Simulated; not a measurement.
## Li3As (model cell, started as anti-ReO3 type): heat capacity C_V against temperature, fitted and tested on a withheld row

System: Li3As (model cell, started as anti-ReO3 type), 1 As and 3 Li in the cell, space group Pm-3m. Cell as run: a = 4.876, b = 4.876, c = 4.876 Å, angles 90.0, 90.0, 90.0°, 4 atoms. From the study “Li3As (model cell, started as anti-ReO3 type): from the cell to its phonons”.

Method: DFT PBEsol, scalar-relativistic, plane waves, PAW; PAW set soft_1. Settings shared by all rows: cutoff 420 eV, 8×8×8 k-mesh, 2×2×2 q-mesh, fixed occupations, PAW set soft 1. Without the field, the optical modes at Γ span 140 to 499 cm⁻¹. With the macroscopic field of the longitudinal modes the top of the zone-centre spectrum lies at 527 cm⁻¹, against 499 cm⁻¹ without it. The starting cell was built on a prototype and not taken from a measurement, so the phase need not exist. These are harmonic frequencies at zero temperature: anharmonic shifts, linewidths and thermal expansion are left out.

Harmonic thermodynamic functions per atom, from the density of states. Interpolated from a 2×2×2 q mesh.

Results; the value marked ? is withheld:

| temperature (K) | heat capacity C_V (J/mol-atom/K) |
| --- | --- |
| 0 | 0.00 |
| 50 | 7.08 |
| 100 | 13.64 |
| 200 | 19.39 |
| 300 | 21.88 |
| 400 | 23.06 |
| 500 | 23.69 |
| 600 | ? |
| 700 | 24.28 |
| 800 | 24.43 |
| 900 | 24.53 |
| 1000 | 24.61 |

Q: Choose a law, fit it, and give the withheld heat capacity C_V (temperature = 600 K).

**Law.** At high temperature the harmonic heat capacity approaches 3R as C_V = 3R (1 − Θ²/20T² + b/T⁴), a parabola in 1/T², with Θ the second-moment Debye temperature. Only rows above 0.85 × 3R are used. In symbols, C_V = c0 + c1 w + c2 w², w = 10⁴/T², with heat capacity C_V in J/mol-atom/K.

**Fit.** Least squares on 7 rows gives c0 = 24.9354, c1 = -33.2025 and c2 = 51.3271.

| temperature (K) | w | computed | fit | computed − fit |
| --- | --- | --- | --- | --- |
| 300 | 0.11111 | 21.88 | 21.880 | 0.000 |
| 400 | 0.0625 | 23.06 | 23.061 | -0.001 |
| 500 | 0.04 | 23.69 | 23.689 | 0.001 |
| 700 | 0.020408 | 24.28 | 24.279 | 0.001 |
| 800 | 0.015625 | 24.43 | 24.429 | 0.001 |
| 900 | 0.012346 | 24.53 | 24.533 | -0.003 |
| 1000 | 0.01 | 24.61 | 24.609 | 0.001 |

The intercept, 24.94, stands against 3R = 24.94 J/(mol K). From the linear term, Θ = √(−20 × 10⁴ c1 / c0) = 516 K.

**Prediction.** At temperature = 600 K, w = 0.027778, so the law predicts 24.053 J/mol-atom/K. The computed value is 24.05 J/mol-atom/K, within one unit of its last digit of the prediction. The row lies between fitted rows, so this is an interpolation. The miss is of the size of the rounding of the printed values.

Run time: 65 s on 4 threads of Intel Xeon Platinum 8488C (Sapphire Rapids), shared host (DFPT phonons, PBEsol, Li3As, 4 atoms, k-mesh 8×8×8, cutoff 420 eV, q-mesh 2×2×2).

[Hosts, paths, dates, database ids (printed as entryN), source tags and the programs' standing remarks are cut or masked in the printed files.]
